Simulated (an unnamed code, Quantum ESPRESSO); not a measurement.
# Thickness dependence of 1T-TiTe2, part 8 of 9

What does each added layer of 1T-TiTe2 bring in screening, and what does it do to the gap?

Quantum ESPRESSO 7.5; plane-wave DFT, PBE, GBRV ultrasoft pseudopotentials; geometry by the unnamed code with PAW datasets.

So far. Step 14 (Bands along a path, 2 layers: no field): By band count these two levels touch or overlap: there is no gap, and they are no band edges. Step 17 (Self-consistent run, 3 layers: no field): By band count these two levels touch or overlap: there is no gap, and they are no band edges.

**19. Self-consistent run, 3 layers: field 0.1 V/Å**

File n3.f1.in:

```
&control
  prefix = 'n3.f1'
  outdir = './out'
  pseudo_dir = './pseudo'
  calculation = 'scf'
  tprnfor = .true.
  tefield = .true.
  dipfield = .true.
/
&system
  ibrav = 0
  nat = 9
  ntyp = 2
  ecutwfc = 40
  ecutrho = 200
  occupations = 'smearing'
  smearing = 'fd'
  degauss = 0.004
  edir = 3
  emaxpos = 0.97
  eopreg = 0.04
  eamp = 0.00194469
  nbnd = 40
/
&electrons
  conv_thr = 1e-09
  mixing_beta = 0.4
  electron_maxstep = 120
  mixing_mode = 'plain'
  startingpot = 'file'
/
ATOMIC_SPECIES
  Te  127.6000  te_pbe_v1.uspp.F.UPF
  Ti  47.8670  ti_pbe_v1.4.uspp.F.UPF
CELL_PARAMETERS angstrom
  3.68640004966255 -0.00000000000000 -0.00000000000000
  -1.84320002483127 3.19251609151998 0.00000000000000
  -0.00000000000000 0.00000000000000 34.62776495940000
ATOMIC_POSITIONS crystal
  Te  0.666666666667 0.333333333333 0.263259564136
  Ti  0.000000000000 -0.000000000000 0.314299951687
  Te  0.333333333333 0.666666666667 0.364344016734
  Te  0.666666666667 0.333333333333 0.449791354933
  Ti  0.000000000000 0.000000000000 0.500000055899
  Te  0.333333333333 0.666666666667 0.550208978082
  Te  0.666666666667 0.333333333333 0.635655812433
  Ti  -0.000000000000 0.000000000000 0.685700038694
  Te  0.333333333333 0.666666666667 0.736740227401
K_POINTS automatic
  12 12 1 0 0 0
```

Launch:

```bash
> cp -r out/n3.f0.save out/n3.f1.save
> OMP_NUM_THREADS=1 mpirun -n 4 pw.x -nk 4 -in n3.f1.in > n3.f1.out
```

The program printed:

```text
[banner, memory and clock lines left out]
Program PWSCF v.7.5 starts
[...]
number of electrons       =        72.00
     number of Kohn-Sham states=           40
     kinetic-energy cutoff     =      40.0000  Ry
     charge density cutoff     =     200.0000  Ry
[...]
number of k points=    74  Fermi-Dirac smearing, width (Ry)=  0.0040
[...]
Dense  grid:   131491 G-vectors     FFT dimensions: (  32,  32, 300)
[...]
The initial density is read from file :
[...]
negative rho (up, down):  6.793E-03 0.000E+00
[...]
Starting wfcs are   54 randomized atomic wfcs
[...]
negative rho (up, down):  6.641E-03 0.000E+00
[...]
estimated scf accuracy    <       8.65643018 Ry
[...]
negative rho (up, down):  5.075E-03 0.000E+00
[...]
estimated scf accuracy    <    9072.82068861 Ry
[...]
negative rho (up, down):  5.048E-03 0.000E+00
[...]
estimated scf accuracy    <     767.90557921 Ry
[...]
negative rho (up, down):  5.270E-03 0.000E+00
[...]
estimated scf accuracy    <     222.35011812 Ry
[...]
negative rho (up, down):  5.309E-03 0.000E+00
[...]
estimated scf accuracy    <      76.49782659 Ry
[...]
negative rho (up, down):  5.407E-03 0.000E+00
[...]
estimated scf accuracy    <      53.16748854 Ry
[...]
negative rho (up, down):  5.389E-03 0.000E+00
[...]
estimated scf accuracy    <      24.85182637 Ry
[...]
negative rho (up, down):  5.809E-03 0.000E+00
[...]
estimated scf accuracy    <      19.26453887 Ry
[...]
negative rho (up, down):  7.827E-03 0.000E+00
[...]
estimated scf accuracy    <      12.01936987 Ry
[...]
negative rho (up, down):  1.936E-02 0.000E+00
[...]
estimated scf accuracy    <       4.52572632 Ry
[...]
negative rho (up, down):  1.206E-02 0.000E+00
[...]
estimated scf accuracy    <      14.66906077 Ry
[...]
negative rho (up, down):  1.255E-02 0.000E+00
[...]
estimated scf accuracy    <      18.57117538 Ry
[...]
negative rho (up, down):  6.791E-03 0.000E+00
[...]
estimated scf accuracy    <       0.00000095 Ry
[...]
negative rho (up, down):  6.791E-03 0.000E+00
[...]
estimated scf accuracy    <       0.00000025 Ry
[...]
negative rho (up, down):  6.791E-03 0.000E+00
[...]
estimated scf accuracy    <       0.00000004 Ry
[...]
negative rho (up, down):  6.791E-03 0.000E+00
[...]
estimated scf accuracy    <       0.00000002 Ry
[...]
negative rho (up, down):  6.791E-03 0.000E+00
[...]
estimated scf accuracy    <          7.5E-09 Ry
[...]
negative rho (up, down):  6.791E-03 0.000E+00
[...]
estimated scf accuracy    <          1.2E-09 Ry
[...]
negative rho (up, down):  6.791E-03 0.000E+00
[...]
estimated scf accuracy    <          4.7E-09 Ry
[...]
negative rho (up, down):  6.791E-03 0.000E+00
[...]
estimated scf accuracy    <          5.8E-09 Ry
[...]
negative rho (up, down):  6.791E-03 0.000E+00
[...]
estimated scf accuracy    <          1.3E-09 Ry
[...]
negative rho (up, down):  6.791E-03 0.000E+00
[...]
Computed dipole along edir(3) :
        Dipole                0.2340 Ry au,          0.5948 Debye
        Dipole field          0.0011 Ry au,
        E field amplitude [Ha a.u.]:  1.9447E-03
        Potential amp.        0.1100 Ry
        Total length         62.8195 bohr
[...]
the Fermi energy is     2.7590 ev
!    total energy              =    -517.19850652 Ry
     estimated scf accuracy    <          5.9E-10 Ry
     smearing contrib. (-TS)   =      -0.00272756 Ry
     internal energy E=F+TS    =    -517.19577896 Ry
[...]
one-electron contribution =   -3760.54922707 Ry
     hartree contribution      =    1890.13125224 Ry
     xc contribution           =    -141.07350094 Ry
     ewald contribution        =    1494.29635675 Ry
     electric field correction =      -0.00065993 Ry
     convergence has been achieved in  48 iterations
     negative rho (up, down):  6.791E-03 0.000E+00
[...]
Total force =     0.009432     Total SCF correction =     0.000096
[...]
```

Read from the output:

* free energy: -7036.8442 eV
* energy at zero smearing: -7036.8256 eV
* Fermi energy: 2.759 eV
* dipole along the normal: 0.1238 e·Å
* valence top, on the run's zero: 3.256 eV
* conduction bottom, on the run's zero: 2.448 eV

By band count these two levels touch or overlap: there is no gap, and they are no band edges.

**20. Potential by pp.x, 3 layers**

File n3.f1.pot.in:

```
&inputpp
  prefix = 'n3.f1'
  outdir = './out'
  filplot = 'n3.f1.pot.dat'
  plot_num = 11
/
```

Launch:

```bash
> OMP_NUM_THREADS=1 mpirun -n 4 pp.x -in n3.f1.pot.in > n3.f1.pot.out
```

Read from the output:

| Item | Value |
| --- | --- |
| slope of the potential above | 0.1001 eV/Å |
| upper vacuum line continued to the top atoms, over the Fermi level | 4.692 eV |
| slope of the potential below | 0.09994 eV/Å |
| lower vacuum line continued to the bottom atoms, over the Fermi level | 4.956 eV |

The slope in the vacuum is 0.100 eV/Å for an applied 0.10 V/Å, as it should be.

(Part 8 of 9 ends here.)

[Logs are printed without paths, hosts, clocks, repeated set-up lines and the standing remarks that a program may print on its own settings, such as how far it seeks lower states.]

[Hosts, paths, dates, database ids (printed as entryN), source tags and the programs' standing remarks are cut or masked in the printed files.]

[Maps of the electrostatic potential energy from the unnamed code leave out the sawtooth potential of an applied field or a dipole correction, so their vacuum need not be flat; planar profiles and work functions include it.]
